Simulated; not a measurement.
## MgCdTe2 (zincblende [001] superlattice) (P-4m2): converging the G0W0 gap

How do accuracy and time trade against each other in G0W0 on MgCdTe2 (zincblende [001] superlattice) (P-4m2)?

Program: an electronic-structure code. Level of theory: G0W0 on PBEsol, plane waves, PAW; PAW set soft_1. Results are calculated unless marked as measured.

The structure was built from a prototype and need not be the compound's stable phase.

### 1. Starting point

Symmetry: P-4m2, No. 115, tetragonal system. The conventional cell has a = 4.576 Å, b = 4.576 Å, c = 6.446 Å, α = 90.00°, β = 90.00°, γ = 90.00°. Nearest to Cd lie 4 Te at 2.81 Å. Te has 2 Mg at 2.79 Å and 2 Cd at 2.81 Å nearest. Mg has 4 Te at 2.79 Å nearest. It derives from CdTe. Farther neighbours and most contacts between anions are not listed.

The structure was relaxed with PBEsol. The runs that relaxed it are not among those shown. Spin-orbit coupling is left out unless a step names it.

### 2. 66 empty bands, screening to 36 eV

Now the one-shot GW correction: screening in the RPA, then the self-energy of the levels asked for. This step takes PAW set soft_1 files.

input.yaml

```yaml
crystal:
  lattice:
    - [4.5763723604, 0.0, 0.0]
    - [0.0, 4.5763129281, 0.0]
    - [0.0, 0.0, 6.4455745465]
  atoms:
    - { symbol: Cd, position: [0.0, 0.0, 0.1247966976] }
    - { symbol: Te, position: [0.5, 0.0, 0.378355293] }
    - { symbol: Mg, position: [0.5, 0.5, 0.6248127342] }
    - { symbol: Te, position: [0.0, 0.5, 0.8712558523] }
kpoints:
  mp_grid: { grid: [4, 4, 2] }
hamiltonian:
  xc: pbesol
  pseudopotentials: { kind: paw, paw: { folder: soft_1 }, xc_functional: pbe }
scf:
  occupations: { method: fixed }
gw:
  n_empty_bands: 66
  ecut_chi: 36
  qp_bands: [v2, c2]
  qp_kpoints: band_edges
  screening: { model: contour_deformation }
```

On the command line:

```console
$ dft run input.yaml --threads 4 --pin off --max-ram 17510MiB --backend cpu --events-out ev --progress --plain --runs-dir out
```

Numbers of over 12 decimals in the logs are rounded to 6 here.

What it wrote:

```text
Warning: 4 symmetry operations that the atoms keep within the bar at which the run's group was sought (crystal.symmetry.tolerance 1.0e-5, or twice it) were not taken beside the 4 unitary ones that the detection took (of a slab, those that keep its plane). If the more symmetric cell is meant, write the vectors of crystal.lattice to more decimals, or, with the positions in fractional coordinates, give it by lengths and [...]
Engine: dft, aarch64-unknown-linux-gnu
Pseudopotentials: kind: paw
Pseudopotential: Cd, paw, valence charge 20, recommended cutoff 420 eV (normal), soft_1/Cd.paw
Pseudopotential: Te, paw, valence charge 16, recommended cutoff 420 eV (normal), soft_1/Te.paw
Pseudopotential: Mg, paw, valence charge 10, recommended cutoff 420 eV (normal), soft_1/Mg.paw
Functional definition: PBEsol
  exchange = pbesol_x
  correlation = pbesol_c
Crystal: 4 atoms, lattice volume = 134.989 Å³
Basis set: ecut = 420 eV, 2661 PW (Γ)
Bands: 38, of which v1, the nominal top of the filled ones, is band 31 counted from 1 (30 counted from 0)
Symmetry: 4 space group operations
Space group: Pmm2 (ITA 25), of the structure as read, at distance tolerance 5.1e-5 Å
k-points: 18 of 32
Non-local potential: Cd, projectors of the file, l = 0: 3, l = 1: 2, l = 2: 2, l = 3: 1
Non-local potential: Te, projectors of the file, l = 0: 2, l = 1: 2, l = 2: 2, l = 3: 1
Non-local potential: Mg, projectors of the file, l = 0: 3, l = 1: 2, l = 2: 1
PAW form: soft (Blöchl's): semilocal exchange-correlation on the pseudo side does not see the compensation charge
PAW frozen core: Cd, regenerated for the run's functional, and the local potential with it (the file was generated under x = pbe(κ = 0.804, μ = 0.219515), c = pbe(β = 0.066725))
PAW frozen core: Te, regenerated for the run's functional, and the local potential with it (the file was generated under x = pbe(κ = 0.804, μ = 0.219515), c = pbe(β = 0.066725))
PAW frozen core: Mg, regenerated for the run's functional, and the local potential with it (the file was generated under x = pbe(κ = 0.804, μ = 0.219515), c = pbe(β = 0.066725))
PAW one-centre angular grid: Cd, 590 points (default); XC on 64 Gauss nodes
PAW one-centre angular grid: Te, 590 points (default); XC on 64 Gauss nodes
PAW one-centre angular grid: Mg, 110 points (default); XC on 64 Gauss nodes
Initial density: superposition of atomic densities (chi_scale 0.1, normalization cell, long waves kept (reshape's long-wave potential 0.01 eV rms))
Initial wavefunctions: pseudopotential atomic-orbital guess
Functional: x = pbesol(κ = 0.804, μ = 0.123457), c = pbesol(β = 0.046)
SCF iter   1: F=—  HF=-23901.868663 eV  |F-HF|=—  |Δ(HF+E_count)|=         —  Δρ=2.38e-2  dr2=6.70e-1  ethr=3.10e-3  ⟨swp⟩=4.9  Hψ=2304  notcnv=0  defer=82
preconditioner: auto → Resta (q_TF=auto, 2.396 Å⁻¹)  ε∞=3.5  [insulator: Δε(μ)=1.367 eV  Ē_g=10.398 eV  n_scr=36 (ndim 8)  ℏωp=16.3 eV  f_vac=0.100  ε∞_Penn≈3.5]
SCF iter   2: F=—  HF=-23901.750751 eV  |F-HF|=—  |Δ(HF+E_count)|=   1.18e-1  Δρ=1.19e-2  dr2=1.76e-1  ethr=1.08e-3  ⟨swp⟩=3.3  Hψ=1345  notcnv=0  defer=85
SCF iter   3: F=—  HF=-23901.750748 eV  |F-HF|=—  |Δ(HF+E_count)|=   3.08e-6  Δρ=3.43e-3  dr2=1.70e-2  ethr=2.83e-4  ⟨swp⟩=2.9  Hψ=807  notcnv=0  defer=89
SCF iter   4: F=—  HF=-23901.751384 eV  |F-HF|=—  |Δ(HF+E_count)|=   6.36e-4  Δρ=1.08e-3  dr2=1.71e-3  ethr=2.74e-5  ⟨swp⟩=2.2  Hψ=1330  notcnv=0  defer=89
SCF iter   5: F=—  HF=-23901.751701 eV  |F-HF|=—  |Δ(HF+E_count)|=   3.16e-4  Δρ=3.43e-4  dr2=2.65e-4  ethr=2.76e-6  ⟨swp⟩=2.0  Hψ=1265  notcnv=0  defer=89
SCF iter   6: F=—  HF=-23901.751993 eV  |F-HF|=—  |Δ(HF+E_count)|=   2.92e-4  Δρ=8.12e-5  dr2=1.50e-5  ethr=4.28e-7  ⟨swp⟩=2.0  Hψ=903  notcnv=0  defer=89
SCF iter   7: F=—  HF=-23901.752024 eV  |F-HF|=—  |Δ(HF+E_count)|=   3.15e-5  Δρ=2.16e-5  dr2=8.51e-7  ethr=2.41e-8  ⟨swp⟩=2.1  Hψ=923  notcnv=0  defer=82
SCF iter   8: F=-23901.752026 eV  HF=-23901.752026 eV  |F-HF|=8.32e-8  |Δ(HF+E_count)|=   1.48e-6  Δρ=7.19e-6  dr2=7.64e-8  ethr=1.61e-10  ⟨swp⟩=13.7  Hψ=3860  notcnv=0
SCF 1 converged in 8 iterations: F = -23901.752026 eV  dr2 = 7.64e-8
  greatest PAW one-centre occupation: 1.000 electrons in one spin orbital (limit 2), on the Cd atom at site 0 (counted from 0), in its partial waves of l = 0
NSCF: frozen V_eff on 18 k-points
G₀W₀ screening: q 1/18
[... further progress lines ...]
SCF converged after 8 iterations
Free energy (F): -23901.752026 eV
Harris-Foulkes:  -23901.752026 eV  (|F-HF|=8.32e-8)
Internal energy: -23901.752026 eV  (E = F + TS)
E sigma→0 (E₀):  -23901.752026 eV
Fermi energy:    5.802980 eV
--- Per-component energies (eV) ---
  E_band       = -1472.199278
  E_kinetic    = 856.338125
  E_local      = -9793.148952  (includes V_loc(G=0)·N_el)
  E_nonlocal   = 458.065698
  E_hartree    = 4419.959890
  E_xc         = -423.589311
  E_vxc        = -432.161439  (∫ρ·V_xc dr)
  E_paw        = -13512.034234  (= ΣΔE_a)
  E_vpaw       = -1401.226997  (= ΣTr[D̂ρ^β])
  E_aug_tail   = 0.000314  (compensation charges beyond the density's cutoff)
  E_ewald      = -5908.494000
  E_core_change = 1.150446  (= ΣΔE_core)
  E_smearing   = -0.000000  (= −TS)
  E_closure    = 0.000000  (closes the sum)
  Σ components = -23901.752026   (vs F -23901.752026, Δ=0.00e0)
--- Band table (eV; the first three rows and the last of 18) ---
  k-point 0: bands = [... 27 lower, 4.2369, 5.7595, 5.8030, 5.8030, 7.2219, 8.4617, 8.9061, 10.7996, ... 3 higher]
  k-point 1: bands = [... 27 lower, 4.7175, 4.7178, 5.0859, 5.0860, 8.9589, 9.3112, 9.4543, 9.5927, ... 3 higher]
  k-point 2: bands = [... 27 lower, 4.1088, 4.5118, 5.1520, 5.6657, 8.5209, 9.0955, 10.3772, 10.8329, ... 3 higher]
  k-point 17: bands = [... 27 lower, 3.5312, 3.8047, 3.9478, 3.9479, 10.3429, 10.3431, 10.3639, 11.1489, ... 3 higher]
--- G₀W₀: contour deformation, 7 samples at zero and on the imaginary axis and 1 off it, 32 q-points, 66 empty bands' worth ---
  eigenvalues of the whole cell's RPA ε∞ on this k-mesh (on a slab, of 1 + 4πα/V) = 8.2312, 9.3999, 9.3999; static W/v taken at q = 0 is 0.112914
  bands read: the sum over 97 bands ends inside a degenerate multiplet in 1 slot, whose members it reads at an even weight; the widest, k=16: bands 97 to 98 (counted from 1) at 1/2 each
  gw.qp_kpoints: band_edges: 8 of 18 stored k-points solved, in 1 pass; an edge of the gap read off the rows below is read off those points alone
    valence top: of the k-points left out ik 4 came nearest to being solved in a further pass, in band 31 (counted from 1, as in the quasiparticle table): it holds the edge there only if its correction is more favourable than any solved in that band by at least 0.558 eV; those differ by 0.150 eV
    conduction bottom: of the k-points left out ik 7 came nearest to being solved in a further pass, in band 32 (counted from 1, as in the quasiparticle table): it holds the edge there only if its correction is more favourable than any solved in that band by at least 1.214 eV; those differ by 0.172 eV
    ik  band        ε_KS         Σx   Σc(E_QP)       V_xc       Z   E_QP_lin       E_QP  E_QP is
     0    30      5.8030   -16.8451     1.9861   -14.8382  0.7601     5.7822     5.7822  root
     0    31      5.8030   -16.8451     1.9861   -14.8382  0.7601     5.7822     5.7822  root
     0    32      7.2219    -8.4715    -3.1418   -12.4564  0.7800     8.0893     8.0650  root
     0    33      8.4617    -5.3203    -3.2441    -8.9410  0.7802     8.8423     8.8384  root
     1    30      5.0859   -16.2845     2.1206   -14.0276  0.7516     4.9491     4.9496  root
     1    31      5.0860   -16.2841     2.1205   -14.0274  0.7516     4.9493     4.9498  root
     1    32      8.9589    -8.2074    -3.4020   -12.4968  0.7683     9.8777     9.8464  root
     1    33      9.3112    -6.0185    -3.3496    -9.9334  0.7766     9.8868     9.8765  root
     2    30      5.1520   -15.8879     2.0645   -13.7092  0.7524     5.0375     5.0378  root
     2    31      5.6657   -16.7162     2.0239   -14.6549  0.7584     5.6284     5.6284  root
     2    32      8.5209    -8.5221    -3.2325   -12.6136  0.7728     9.4073     9.3798  root
     2    33      9.0955    -5.7922    -3.4043    -9.7128  0.7731     9.6202     9.6118  root
     5    30      5.2906   -16.4818     2.0883   -14.3183  0.7541     5.2153     5.2155  root
     5    31      5.3065   -16.5327     2.0499   -14.4290  0.7558     5.2527     5.2528  root
     5    32      7.7923    -8.0698    -3.1935   -12.0966  0.7769     8.6496     8.6256  root
     5    33      8.7181    -6.3777    -3.3931   -10.3958  0.7754     9.3554     9.3431  root
     6    30      5.1520   -15.8879     2.0645   -13.7092  0.7524     5.0375     5.0378  root
     6    31      5.6657   -16.7164     2.0240   -14.6550  0.7584     5.6284     5.6284  root
     6    32      8.5208    -8.5221    -3.2325   -12.6135  0.7728     9.4072     9.3797  root
     6    33      9.0957    -5.7924    -3.4043    -9.7131  0.7731     9.6205     9.6121  root
     9    30      5.1079   -15.9953     2.1299   -13.7503  0.7511     4.9924     4.9928  root
     9    31      5.2503   -16.3506     2.0989   -14.1541  0.7537     5.1525     5.1527  root
     9    32      9.1497    -8.0668    -3.4878   -12.4485  0.7657    10.0758    10.0436  root
     9    33      9.7943    -6.2701    -3.5704   -10.5125  0.7685    10.4824    10.4664  root
    13    30      5.2907   -16.4819     2.0883   -14.3184  0.7541     5.2154     5.2156  root
    13    31      5.3063   -16.5332     2.0499   -14.4294  0.7558     5.2525     5.2525  root
    13    32      7.7923    -8.0699    -3.1935   -12.0967  0.7769     8.6497     8.6256  root
    13    33      8.7182    -6.3778    -3.3931   -10.3959  0.7754     9.3555     9.3432  root
    16    30      4.2666   -15.3579     2.3626   -12.7748  0.7381     4.0446     4.0462  root
    16    31      4.2734   -15.5444     2.2928   -13.0811  0.7404     4.1020     4.1029  root
    16    32      8.2816    -7.2148    -3.1955   -11.1322  0.7749     9.0205     9.0035  root
    16    33      8.4066    -4.9547    -3.2521    -8.5667  0.7809     8.7702     8.7666  root
```

The job ended after 27 s (4 threads of Arm Neoverse V1, shared host; peak memory 0.61 GiB).

Numbers from this step:

| Quantity | Value |
| --- | --- |
| bands summed | 97 |
| RPA ε∞ on this mesh (eigenvalues) | 8.231, 9.400, 9.400 |
| plane waves in the screening matrix | 67 |
| q-points in the mesh | 32 |
| G0W0 gap on the mesh | 2.283 eV |
| k of the valence top | 0, 0, 0 |
| k of the conduction bottom | 0, 0, 0 |
| starting gap on the mesh | 1.419 eV |
| Z at the valence top | 0.7601 |
| Z at the conduction bottom | 0.7800 |
| least direct G0W0 gap on the computed points | 2.283 eV |

The gap on the mesh goes from 1.42 eV to 2.28 eV, a correction of +0.86 eV. Between the two edge states, bare exchange in place of the xc potential would open the gap by 5.99 eV, and correlation takes back 5.13 eV.

### 3. 261 empty bands, screening to 90 eV

Another rung: the empty bands reach about as high as the screening cutoff, so the two stay in balance.

input.yaml, as its differences from that of step 2:

```diff
@@ -18,4 +18,4 @@
 gw:
-  n_empty_bands: 66
-  ecut_chi: 36
+  n_empty_bands: 261
+  ecut_chi: 90.0
   qp_bands: [v2, c2]
```

What it wrote:

```text
[...]
Crystal: 4 atoms, lattice volume = 134.989 Å³
Basis set: ecut = 420 eV, 2661 PW (Γ)
Bands: 38, of which v1, the nominal top of the filled ones, is band 31 counted from 1 (30 counted from 0)
[... 1 set-up line as in the run before ...]
[...]
k-points: 18 of 32
[...]
SCF iter   1: F=—  HF=-23901.868663 eV  |F-HF|=—  |Δ(HF+E_count)|=         —  Δρ=2.38e-2  dr2=6.70e-1  ethr=3.10e-3  ⟨swp⟩=4.9  Hψ=2304  notcnv=0  defer=82
[...]
SCF iter   8: F=-23901.752026 eV  HF=-23901.752026 eV  |F-HF|=8.32e-8  |Δ(HF+E_count)|=   1.48e-6  Δρ=7.19e-6  dr2=7.64e-8  ethr=1.61e-10  ⟨swp⟩=13.7  Hψ=3860  notcnv=0
SCF 1 converged in 8 iterations: F = -23901.752026 eV  dr2 = 7.64e-8
[...]
NSCF: frozen V_eff on 18 k-points
G₀W₀ screening: q 1/18
[... further progress lines ...]
SCF converged after 8 iterations
Free energy (F): -23901.752026 eV
[...]
Internal energy: -23901.752026 eV  (E = F + TS)
E sigma→0 (E₀):  -23901.752026 eV
Fermi energy:    5.802980 eV
[...]
--- Band table (eV; the first three rows and the last of 18) ---
  k-point 0: bands = [... 27 lower, 4.2369, 5.7595, 5.8030, 5.8030, 7.2219, 8.4617, 8.9061, 10.7996, ... 3 higher]
  k-point 1: bands = [... 27 lower, 4.7175, 4.7178, 5.0859, 5.0860, 8.9589, 9.3112, 9.4543, 9.5927, ... 3 higher]
  k-point 2: bands = [... 27 lower, 4.1088, 4.5118, 5.1520, 5.6657, 8.5209, 9.0955, 10.3772, 10.8329, ... 3 higher]
  k-point 17: bands = [... 27 lower, 3.5312, 3.8047, 3.9478, 3.9479, 10.3429, 10.3431, 10.3639, 11.1489, ... 3 higher]
[...]
0    30      5.8030   -16.8451     1.4913   -14.8382  0.7539     5.2795     5.2874  root
     0    31      5.8030   -16.8451     1.4913   -14.8382  0.7539     5.2795     5.2874  root
     0    32      7.2219    -8.4715    -3.5818   -12.4564  0.7788     7.6291     7.6250  root
     0    33      8.4617    -5.3203    -3.4627    -8.9410  0.7803     8.6204     8.6198  root
     1    30      5.0859   -16.2845     1.6981   -14.0276  0.7467     4.5170     4.5273  root
     1    31      5.0860   -16.2841     1.6981   -14.0274  0.7467     4.5171     4.5274  root
     1    32      8.9589    -8.2074    -3.8730   -12.4968  0.7654     9.3804     9.3754  root
     1    33      9.3112    -6.0185    -3.6744    -9.9334  0.7762     9.5534     9.5518  root
[...]
16    30      4.2666   -15.3579     1.9557   -12.7748  0.7341     3.6241     3.6393  root
    16    31      4.2734   -15.5444     1.8819   -13.0811  0.7363     3.6795     3.6920  root
    16    32      8.2816    -7.2148    -3.6011   -11.1322  0.7726     8.6005     8.5980  root
    16    33      8.4066    -4.9547    -3.4670    -8.5667  0.7811     8.5522     8.5516  root
```

Elapsed: 2.4 min, on 4 threads; peak memory 1.6 GiB; 9 min of CPU time.

Numbers from this step:

```
bands summed                                 : 292
RPA ε∞ on this mesh (eigenvalues)            : 8.143, 9.299, 9.299
plane waves in the screening matrix          : 253
q-points in the mesh                         : 32
G0W0 gap on the mesh                         : 2.338 eV
k of the valence top                         : 0, 0, 0
k of the conduction bottom                   : 0, 0, 0
starting gap on the mesh                     : 1.419 eV
Z at the valence top                         : 0.7539
Z at the conduction bottom                   : 0.7788
least direct G0W0 gap on the computed points : 2.338 eV
```

Against the run with 4×4×2 mesh, 66 empty bands, screening to 36 eV, PAW set soft_1 files, the gap moves by +0.05 eV.

### 4. Convergence and cost

Times are wall times on 4 threads of Arm Neoverse V1, shared host, good to a factor of about two.

```tsv
mesh	files	frequency	bands summed	cutoff (eV)	start (eV)	G0W0 (eV)	time	host memory (GiB)
4×4×2	PAW set soft_1	contour deformation	97	36	1.419	2.283	27 s	0.61
4×4×2	PAW set soft_1	contour deformation	292	90	1.419	2.338	2.4 min	1.6
```

How the two edges are built up, in eV (the quasiparticle level is the starting level plus Σx plus Σc less Vxc):

```tsv
run	edge	start	Σx	Σc	Vxc	Z	QP
97 bands	valence top	5.80	-16.85	1.99	-14.84	0.76	5.78
97 bands	conduction bottom	7.22	-8.47	-3.14	-12.46	0.78	8.06
292 bands	valence top	5.80	-16.85	1.49	-14.84	0.75	5.29
292 bands	conduction bottom	7.22	-8.47	-3.58	-12.46	0.78	7.62
```

### 5. Summary of results

```json
{"97 bands, 36 eV": "2.283 eV", "292 bands, 90 eV": "2.338 eV", "estimated limit in bands and cutoff": "2.36 eV", "mesh and start": "4×4×2, PBEsol"}
```

A line in one over the bands through the two rungs gives 2.36 eV, +0.03 eV from the top rung; with two points alone it is an unchecked estimate. The rungs stand 0.08 eV (97 bands) and 0.03 eV (292 bands) from it. From 97 to 292 bands the gap moves by +0.05 eV while the time grows 5.3-fold. Σc changes by −0.49 eV at the valence top and −0.44 eV at the conduction bottom, so the levels themselves move more than the gap between them. The 4×4×2 mesh is coarse for this cell (its supercell is 13 Å along the shortest edge). The RPA ε∞ on it, from the PBEsol start, is 8.14 and 9.30; such meshes misread the long-range screening, most where the gap is narrow. The many-body steps are scalar-relativistic: spin-orbit coupling is not in them.

[Paths, hosts, dates, memory and timing lines, banners, echoed tables and standing remarks are left out of the program output.]

[Logs are printed without paths, hosts, clocks, repeated set-up lines and the standing remarks that a program may print on its own settings, such as how far it seeks lower states.]

[Runs of the session that timed out or met a known fault of the program may be left out.]

[Cells called generated may have been cut or substituted from an entry of the Crystallography Open Database or the Materials Project.]

[Hosts, paths, dates, database ids (printed as entryN), source tags and the programs' standing remarks are cut or masked in the printed files.]
